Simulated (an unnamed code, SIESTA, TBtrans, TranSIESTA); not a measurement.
# two K(100) faces with their outer planes 3.3 Å apart: electron transport, part 2 of 5

Which level of theory is enough for the transmission of two K(100) faces with their outer planes 3.3 Å apart? The current runs along the third cell vector; the first and last atoms are layers of the leads.

SIESTA 5.4.2, TranSIESTA 5.4.2, TBtrans 5.4.2 and the unnamed code; PBE, numerical atomic orbitals (DZP), PseudoDojo norm-conserving files converted to PSML; other levels are named step by step (the session's first sound run).

So far. Step 2 (Bulk run of the lead): SIESTA lists orbital radii in bohr. The longest on the lead's atoms, 10.01 bohr, is 5.30 Å, so two such orbitals overlap up to 10.60 Å; the nearest atoms of layers two apart are 13.72 Å apart. The projectors of the pseudopotentials let the Hamiltonian reach a little farther than the overlap. Step 3 (Self-consistent junction, 0 V, case PBE, DZP): The open region is not held to a fixed charge; it ends 0.0015 electron over neutrality, which is small.

### 4. Transmission at zero bias, case PBE, DZP

This step: PBE, numerical atomic orbitals (DZP), PseudoDojo norm-conserving files converted to PSML; open system by non-equilibrium Green functions (TBtrans 5.4.2).

With the Hamiltonian fixed, the transmission follows on an energy grid along the real axis; no further self-consistency is needed.

The input, TBT.fdf:

```
TS.Voltage 0 eV
%block TBT.k
  10 0 0 0.0
  0 10 0 0.0
  0 0 1 0.0
%endblock TBT.k
%block TBT.Contour.line
  from -1.02 eV to 1.02 eV
  delta 0.04 eV
  method mid-rule
%endblock TBT.Contour.line
TBT.T.Bulk true
TBT.DOS.Gf true
TBT.T.Eig 0
TBT.Elecs.Eta 0.0001 eV
%include DEV.fdf
```

Launch:

```console
OMP_NUM_THREADS=1 mpirun -n 4 tbtrans TBT.fdf > dzp.tbt0.out
```

Numbers of over 12 decimals in the logs are rounded to 6 here.

Log:

```text
[set-up: chosen lines alone; mixer, timer, moment and ruler lines and repeats of a warning are left out throughout]
                           *  WELCOME TO TBtrans  *
reinit: Reading from file TBT.fdf
reinit: System Label: DEV
tbt: Number of transport k-points = 52
tbt: Electronic temperature (reference)             =  300.0000 K
tbt: No applied bias
tbt:           >> Electrodes <<
tbt: >> Left
tbt:   Chemical shift                               =    0.000000 eV
tbt:   Electronic temperature                       =  300.000000 K
tbt:   Electrode self-energy imaginary Eta          =  0.1000E-03 eV
tbt: >> Right
tbt:   Chemical shift                               =    0.000000 eV
tbt:   Electronic temperature                       =  300.000000 K
tbt:   Electrode self-energy imaginary Eta          =  0.1000E-03 eV
ts:              >> TBtrans contour <<
 Left principal cell is perfect!
 Right principal cell is perfect!
Region (4): [A]-device
  [ 5 -- 8 ]
  [ 1 -- 4 ]
  [ 5 -- 8 ]
  [ 9 -- 12 ]
  [ 5 -- 8 ]
Region (2): [TRI] device region
tbt: Estimated file size of DEV.TBT.nc: 1.128 MB
[...]
Currents (ensure entire Fermi function window):
Left -> Right, V [V] / I [A]:  0.00000     V /  0.00000     A
Left -> Right, V [V] / P [W]:  0.00000     V /  0.00000     W
```

Numbers from this step:

| Quantity | Value |
| --- | --- |
| transmission at the Fermi level | 1.114 |
| open channels of the lead | 1.209 |
| conductance | 1.108 G₀ |
| conductance per area | 3.08e14 S/m² |
| thermopower | -3.983 μV/K |

One spin. Transmission against energy, zero at the Fermi level:

energy (eV), transmission and a bar from the least value:
```
   -1.000       0.57 
   -0.920       0.61 #
   -0.800       0.64 ##
   -0.720       0.67 ###
   -0.600       0.79 #######
   -0.520       0.82 ########
   -0.440       0.88 ##########
   -0.320       0.92 ###########
   -0.240       0.95 ############
   -0.160       1.01 ##############
   -0.040       1.09 ################
    0.000       1.11 #################
    0.040       1.13 ##################
    0.160       1.20 ####################
    0.240       1.27 ######################
    0.320       1.30 #######################
    0.440       1.36 #########################
    0.520       1.39 ##########################
    0.600       1.40 ###########################
    0.720       1.35 #########################
    0.800       1.31 ########################
    0.920       1.50 ##############################
    0.960       1.51 ##############################
    1.000       1.45 ############################
```

At the mean Fermi level; k in fractions of b1, b2. Transmission by k, the first 40 of 52 rows:

```
  k1   k2  weight       t
-0.4    0    0.02   1.657
-0.3    0    0.02  0.9963
-0.2    0    0.02  0.9983
-0.1    0    0.02  0.9991
   0    0    0.01  0.9993
 0.5    0    0.01   1.915
-0.4  0.1    0.02     1.5
-0.3  0.1    0.02  0.9956
-0.2  0.1    0.02   0.998
-0.1  0.1    0.02  0.9988
   0  0.1    0.02  0.9991
 0.1  0.1    0.02  0.9988
 0.2  0.1    0.02   0.998
 0.3  0.1    0.02  0.9956
 0.4  0.1    0.02     1.5
 0.5  0.1    0.02     1.9
-0.4  0.2    0.02  0.9799
-0.3  0.2    0.02  0.9931
-0.2  0.2    0.02  0.9968
-0.1  0.2    0.02   0.998
   0  0.2    0.02  0.9983
 0.1  0.2    0.02   0.998
 0.2  0.2    0.02  0.9968
 0.3  0.2    0.02  0.9931
 0.4  0.2    0.02  0.9799
 0.5  0.2    0.02   1.836
-0.4  0.3    0.02  0.9577
-0.3  0.3    0.02  0.9851
-0.2  0.3    0.02  0.9931
-0.1  0.3    0.02  0.9956
   0  0.3    0.02  0.9963
 0.1  0.3    0.02  0.9956
 0.2  0.3    0.02  0.9931
 0.3  0.3    0.02  0.9851
 0.4  0.3    0.02  0.9577
 0.5  0.3    0.02    1.57
-0.4  0.4    0.02  0.8655
-0.3  0.4    0.02  0.9577
-0.2  0.4    0.02  0.9799
-0.1  0.4    0.02     1.5
```

Mulliken DOS an atom, one spin over height of the atomic layer and energy from the Fermi level.

Ten even steps from '0' (0.173 states/eV) to '9' (0.511 states/eV), each cell a mean:
```
7997
7997
6886
6886
4664
4774
5775
4664
5775
4774
3663
3663
2552
2442
2442
2442
2442
2442
1331
0110
0220
1221
```
Columns: height of the atomic layer (Å) from 11.9 to 20.5 (not evenly spaced); rows upwards: energy from the Fermi level (eV) from -1 to 1.

One spin. The open channels of the lead by energy, zero at the Fermi level:

```
energy (eV)  open channels of the lead
     -1.000                      0.689
     -0.920                      0.690
     -0.880                      0.690
     -0.800                      0.690
     -0.720                      0.809
     -0.640                      0.889
     -0.600                      0.889
     -0.520                      0.889
     -0.440                      0.969
     -0.360                      0.969
     -0.320                       1.01
     -0.240                       1.01
     -0.160                       1.09
     -0.120                       1.13
     -0.040                       1.21
      0.000                       1.21
      0.040                       1.21
      0.120                       1.29
      0.160                       1.37
      0.240                       1.37
      0.320                       1.37
      0.360                       1.37
      0.440                       1.45
      0.520                       1.45
      0.600                       1.45
      0.640                       1.47
      0.720                       1.49
      0.800                       1.45
      0.880                       1.53
      0.920                       1.61
      1.000                       1.57
```

One spin; device region. Table of density of states, device by energy, zero at the Fermi level; read off at these points:

```
energy (eV)  density of states, device (states/eV)
     -1.000                                  0.999
     -0.920                                  0.943
     -0.880                                  0.898
     -0.800                                  0.821
     -0.720                                   1.00
     -0.640                                   1.22
     -0.600                                   1.18
     -0.520                                   1.08
     -0.440                                   1.20
     -0.360                                   1.11
     -0.320                                   1.16
     -0.240                                   1.10
     -0.160                                   1.24
     -0.120                                   1.24
     -0.040                                   1.43
      0.000                                   1.40
      0.040                                   1.36
      0.120                                   1.45
      0.160                                   1.52
      0.200                                   1.60
      0.240                                   1.56
      0.320                                   1.46
      0.360                                   1.41
      0.400                                   1.57
      0.440                                   1.55
      0.520                                   1.47
      0.600                                   1.40
      0.640                                   1.51
      0.720                                   1.74
      0.800                                   1.69
      0.880                                   1.85
      0.920                                   1.88
      1.000                                   1.87
```

The conductance is 1.11 G0. By hand: With G0 = 2e²/h = 77.48 µS, G = 1.11 × 77.48 µS = 85.9 µS, a resistance of 11.6 kΩ a cell. Mott's formula S = −(π²k²T/3e) d ln T/dE has the factor 7.33 µV/K × eV at 300 K; T(−0.05 eV) = 1.077 and T(+0.05 eV) = 1.135 give a slope of 0.528 per eV and S ≈ -3.87 µV/K, against -3.98 from the full integral. Per area that is a resistance of 0.00325 Ω µm², or 0.256 fΩ m² once the contact resistance of the lead's 1.203 channels (thermal mean) is taken off.

### 5. The same cell by plane waves

This step: PBE, plane waves with PAW; transmission by layers (unnamed code).

Plane waves have no basis tied to the atoms, so this run checks the orbital bases from outside. It uses PAW potentials and a periodic cell whose end atoms stand for the leads. Level: PBE, plane waves with PAW; transmission by layers.

The input, input.yaml:

```yaml
crystal:
  lattice:
    - [5.28, 0.0, 0.0]
    - [0.0, 5.28, 0.0]
    - [0.0, 0.0, 32.34]
  atoms:
    - { symbol: K, position: [0.0, 0.0, 0.0408163265] }
    - { symbol: K, position: [0.5, 0.5, 0.1224489796] }
    - { symbol: K, position: [0.0, 0.0, 0.2040816327] }
    - { symbol: K, position: [0.5, 0.5, 0.2857142857] }
    - { symbol: K, position: [0.0, 0.0, 0.3673469388] }
    - { symbol: K, position: [0.5, 0.5, 0.4489795918] }
    - { symbol: K, position: [0.0, 0.0, 0.5510204082] }
    - { symbol: K, position: [0.5, 0.5, 0.6326530612] }
    - { symbol: K, position: [0.0, 0.0, 0.7142857143] }
    - { symbol: K, position: [0.5, 0.5, 0.7959183673] }
    - { symbol: K, position: [0.0, 0.0, 0.8775510204] }
    - { symbol: K, position: [0.5, 0.5, 0.9591836735] }
kpoints:
  mp_grid: { grid: [6, 6, 1] }
hamiltonian:
  xc: pbe
scf:
  occupations: { method: fermi_dirac, width: 0.05 }
output:
  transmission: { leads: [[0, 2]], e_range: [-1.0, 1.0], de: 0.04, kmesh: [10, 10] }
  write_potential: true
  write_density: true
  volumetric_format: npy
```

Launch:

```console
dft run input.yaml --threads 4 --pin off --max-ram 7168MiB --backend cpu --events-out ev --progress --plain --runs-dir out
```

Log:

```text
Engine: dft, aarch64-unknown-linux-gnu
Pseudopotentials: kind: paw
Pseudopotential: K, paw, valence charge 9, recommended cutoff 420 eV (normal), K.paw
Functional definition: PBE
  parameter kappa = 0.804
  parameter beta = 0.066725
  exchange = pbe_x(kappa = kappa, mu = beta*pi^2/3)
  correlation = pbe_c(beta = beta)
Crystal: 12 atoms, lattice volume = 901.587 Å³
Basis set: ecut = 420 eV, 17661 PW (Γ)
Bands: 66, of which v1, the nominal top of the filled ones, is band 54 counted from 1 (53 counted from 0)
Symmetry: 16 space group operations
Space group: P4/nmm (ITA 129), of the structure as read, at distance tolerance 9.7e-5 Å
k-points: 10 of 36
Non-local potential: K, projectors of the file, l = 0: 3, l = 1: 2, l = 2: 2
PAW form: soft (Blöchl's): semilocal exchange-correlation on the pseudo side does not see the compensation charge
PAW one-centre angular grid: K, 110 points (default); XC on 64 Gauss nodes
Initial density: superposition of atomic densities (neutral atoms: chi_scale 0, normalization atom), corrected by the library's trained network
Initial wavefunctions: pseudopotential atomic-orbital guess
Functional: x = pbe(κ = 0.804, μ = 0.219515), c = pbe(β = 0.066725)
SCF iter   1: F=—  HF=-18453.406208 eV  |F-HF|=—  |Δ(HF+E_count)|=         —  Δρ=4.59e-4  dr2=1.43e-1  ethr=1.77e-3  ⟨swp⟩=12.6  Hψ=3085  notcnv=0  defer=2
preconditioner: auto → Kerker (q_TF=auto, 1.916 Å⁻¹)  [metal: Δε(μ)=0.087 eV  Ē_g=1.840 eV  σ=0.050 eV  W_gap=0.36  n_scr=114 (ndim 8)  ℏωp=4.3 eV  f_vac=0.000  D(μ)=13.51/eV (n_scr^D=60)]
SCF iter   2: F=—  HF=-18453.409889 eV  |F-HF|=—  |Δ(HF+E_count)|=   3.68e-3  Δρ=2.97e-4  dr2=9.09e-2  ethr=1.33e-4  ⟨swp⟩=2.1  Hψ=804  notcnv=0  defer=3
SCF iter   3: F=—  HF=-18453.409259 eV  |F-HF|=—  |Δ(HF+E_count)|=   6.30e-4  Δρ=9.12e-5  dr2=3.51e-4  ethr=8.41e-5  ⟨swp⟩=1.0  Hψ=657  notcnv=0  defer=3
SCF iter   4: F=—  HF=-18453.409526 eV  |F-HF|=—  |Δ(HF+E_count)|=   2.68e-4  Δρ=2.66e-5  dr2=2.77e-5  ethr=3.25e-7  ⟨swp⟩=2.5  Hψ=757  notcnv=0  defer=3
SCF iter   5: F=—  HF=-18453.409449 eV  |F-HF|=—  |Δ(HF+E_count)|=   7.69e-5  Δρ=9.48e-6  dr2=1.19e-5  ethr=2.56e-8  ⟨swp⟩=2.1  Hψ=737  notcnv=0  defer=3
SCF iter   6: F=—  HF=-18453.409449 eV  |F-HF|=—  |Δ(HF+E_count)|=   1.58e-7  Δρ=3.92e-6  dr2=2.87e-6  ethr=1.10e-8  ⟨swp⟩=1.0  Hψ=657  notcnv=0  defer=3
SCF iter   7: F=—  HF=-18453.409449 eV  |F-HF|=—  |Δ(HF+E_count)|=   3.33e-8  Δρ=1.43e-6  dr2=2.06e-7  ethr=2.65e-9  ⟨swp⟩=1.2  Hψ=659  notcnv=0  defer=3
SCF iter   8: F=-18453.409449 eV  HF=-18453.409449 eV  |F-HF|=1.92e-8  |Δ(HF+E_count)|=   5.02e-9  Δρ=4.61e-7  dr2=2.63e-8  ethr=9.26e-11  ⟨swp⟩=12.7  Hψ=2155  notcnv=0
SCF 1 converged in 8 iterations: F = -18453.409449 eV  dr2 = 2.63e-8
  greatest PAW one-centre occupation: 0.988 electrons in one spin orbital (limit 2), on the K atom at site 10 (counted from 0), in its partial waves of l = 0
transmission: 89 of 861 steps passed
transmission: 174 of 861 steps passed
[...]
transmission: 861 of 861 steps passed
SCF converged after 8 iterations
Free energy (F): -18453.409449 eV
Harris-Foulkes:  -18453.409449 eV  (|F-HF|=1.92e-8)
Internal energy: -18453.304372 eV  (E = F + TS)
E sigma→0 (E₀):  -18453.356911 eV
Entropy (-TS):   -0.105077 eV (-8.756 meV/atom)
Fermi energy:    1.670488 eV
--- Per-component energies (eV) ---
  E_band       = -1724.659929
  E_kinetic    = 3026.136494
  E_local      = -9186.137630  (includes V_loc(G=0)·N_el)
  E_nonlocal   = 155.104600
  E_hartree    = 3291.600740
  E_xc         = -1604.948735
  E_vxc        = -1956.278707  (∫ρ·V_xc dr)
  E_paw        = -9382.122546  (= ΣΔE_a)
  E_vpaw       = -346.686074  (= ΣTr[D̂ρ^β])
  E_aug_tail   = -0.000039  (compensation charges beyond the density's cutoff)
  E_ewald      = -4752.937256
  E_smearing   = -0.105077  (= −TS)
  E_closure    = -0.000000  (closes the sum)
  Σ components = -18453.409449   (vs F -18453.409449, Δ=0.00e0)
--- Band table (eV; the first three rows and the last of 10) ---
  k-point 0: bands = [... 50 lower, -0.2597, 0.1734, 0.2220, 0.9401, 0.9703, 1.9086, 1.9132, 2.8684, ... 8 higher]
  k-point 1: bands = [... 50 lower, -0.0911, 0.3358, 0.3829, 1.0913, 1.1194, 2.0477, 2.0490, 2.9339, ... 8 higher]
  k-point 2: bands = [... 50 lower, 0.4008, 0.8078, 0.8515, 1.5263, 1.5493, 1.9858, 2.1004, 2.1490, ... 8 higher]
  k-point 9: bands = [... 50 lower, 2.2901, 2.2901, 2.3464, 2.3464, 2.3756, 2.3756, 2.4457, 2.4457, ... 8 higher]
--- Transmission ---
  basis      : 241 plane waves across, 41 finite elements along
  points     : 21, standing for a mesh of 10 x 10
  energies   : 51 from -1.000000 to 1.000000 eV about the Fermi level, 0.040000 eV apart; the leads are filled to 0.000000 eV, and channels, transmission and decay are at 0.000000 eV
  crystal 0  : K2, at the sites [0, 2], period 5.2800 Å, over 31.68 Å; its Hamiltonian steps by up to 6.6 meV
    offset         : up to 0.0000 Å between an atom of the period and one for which it stands
    channels       : 1.210000e0 a spin
    conductance    : none, the energies end too early or step too widely for 300 K: set another output.transmission.e_range or a lower de, or, where they end at an eighth of basis.ecutwfc, a higher one
    slowest decay  : 0.1819 /Å at (0.5000, 0.4000)
  junction   : crystal 0 to crystal 0, 0.70 to 27.76 Å
    transmission   : 1.097041e0 a spin
    conductance    : none, the energies end too early or step too widely for 300 K: set another output.transmission.e_range or a lower de, or, where they end at an eighth of basis.ecutwfc, a higher one
```

It took 7.5 min on 4 threads; peak memory 1.5 GiB.

This step gave:

```yaml
free_energy: -18453.4094 eV
transmission_at_the_fermi_level: 1.097
```

One spin. Table of transmission by energy, zero at the Fermi level:

```
energy (eV)  transmission
     -1.000         0.536
     -0.920         0.592
     -0.880         0.611
     -0.800         0.632
     -0.720         0.645
     -0.640         0.713
     -0.600         0.765
     -0.520         0.810
     -0.440         0.861
     -0.360         0.897
     -0.320         0.908
     -0.240         0.946
     -0.160         0.923
     -0.120          1.02
     -0.040          1.08
      0.000          1.10
      0.040          1.13
      0.120          1.18
      0.160          1.23
      0.240          1.28
      0.320          1.30
      0.360          1.33
      0.440          1.37
      0.520          1.29
      0.600          1.29
      0.640          1.30
      0.720          1.18
      0.800          1.55
      0.880          1.66
      0.920          1.61
      1.000          1.74
```

One spin. Table of open channels of the lead by energy, zero at the Fermi level:

energy (eV), open channels of the lead and a bar from the least value:
```
   -1.000       0.61 
   -0.920       0.69 ##
   -0.880       0.69 ##
   -0.800       0.69 ##
   -0.720       0.69 ##
   -0.640       0.81 #####
   -0.600       0.89 #######
   -0.520       0.89 #######
   -0.440       0.97 #########
   -0.360       0.97 #########
   -0.320       1.01 ##########
   -0.240       1.01 ##########
   -0.160       1.01 ##########
   -0.120       1.09 ############
   -0.040       1.21 ###############
    0.000       1.21 ###############
    0.040       1.21 ###############
    0.120       1.29 ################
    0.160       1.37 ##################
    0.240       1.37 ##################
    0.320       1.37 ##################
    0.360       1.45 ####################
    0.440       1.45 ####################
    0.520       1.39 ###################
    0.600       1.43 ####################
    0.640       1.43 ####################
    0.720       1.33 #################
    0.800       1.69 ##########################
    0.880       1.77 ############################
    0.920       1.73 ###########################
    1.000       1.85 ##############################
```

The transmission at the Fermi level is 1.10.

The transmission at the Fermi level comes to 1.10.

(Part 2 of 5 ends here.)

[Logs are printed without paths, hosts, clocks, repeated set-up lines and the standing remarks that a program may print on its own settings, such as how far it seeks lower states.]

[Hosts, paths, dates, database ids (printed as entryN), source tags and the programs' standing remarks are cut or masked in the printed files.]

[The hand estimate by Mott's formula is printed only where it lies within 25 % of the full integral.]
